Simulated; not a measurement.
Records of electronic-structure calculations.

```json
{"subject": "Rb3Bi (model cell, started as anti-ReO3 type): from the cell to its phonons", "lattice_ang": [[7.2126, 0.0, 0.0], [0.0, 7.2126, 0.0], [0.0, 0.0, 7.2126]], "atoms": [["Bi", 0.0, 0.0, 0.0], ["Rb", 0.5, 0.0, 0.0], ["Rb", 0.0, 0.5, 0.0], ["Rb", 0.0, 0.0, 0.5]], "method": "DFT PBEsol, scalar-relativistic, plane waves, PAW", "program": "unnamed code", "settings": "cutoff 420 eV, 6×6×6 k-mesh, Methfessel-Paxton occupations, smearing width 0.15 eV", "cost": "1 run, 62 s in all on 4 threads of Intel Xeon Platinum 8259CL at 2.50GHz (Skylake/Cascade Lake), shared host (the runs of this entry)", "notes": "The structure was built from a prototype and need not be the compound’s stable phase. With no gap, or one that is small against the smearing, the frequencies hang on the k mesh and the smearing, most of all near Kohn anomalies. Spin-orbit coupling is left out, which can matter for the heavy elements here. The starting cell was built on a prototype and not taken from a measurement, so the phase need not exist. These are harmonic frequencies at zero temperature: anharmonic shifts, linewidths and thermal expansion are left out.", "results": {"space_group_within_0p01_a": "Pm-3m", "volume_per_atom": "93.8 Å³", "electronic_character": "no gap on this mesh", "highest_optical_mode_at_the_zone_centre_no_lo_to_term": "94.0 cm⁻¹", "lowest_optical_zone_centre_mode": "21.8 cm⁻¹", "imaginary_modes_at_gamma_the_only_wavevector_solved": "none"}}
```

[Logs are printed without paths, hosts, clocks, repeated set-up lines and the standing remarks that a program may print on its own settings, such as how far it seeks lower states.]

[Hosts, paths, dates, database ids (printed as entryN), source tags and the programs' standing remarks are cut or masked in the printed files.]
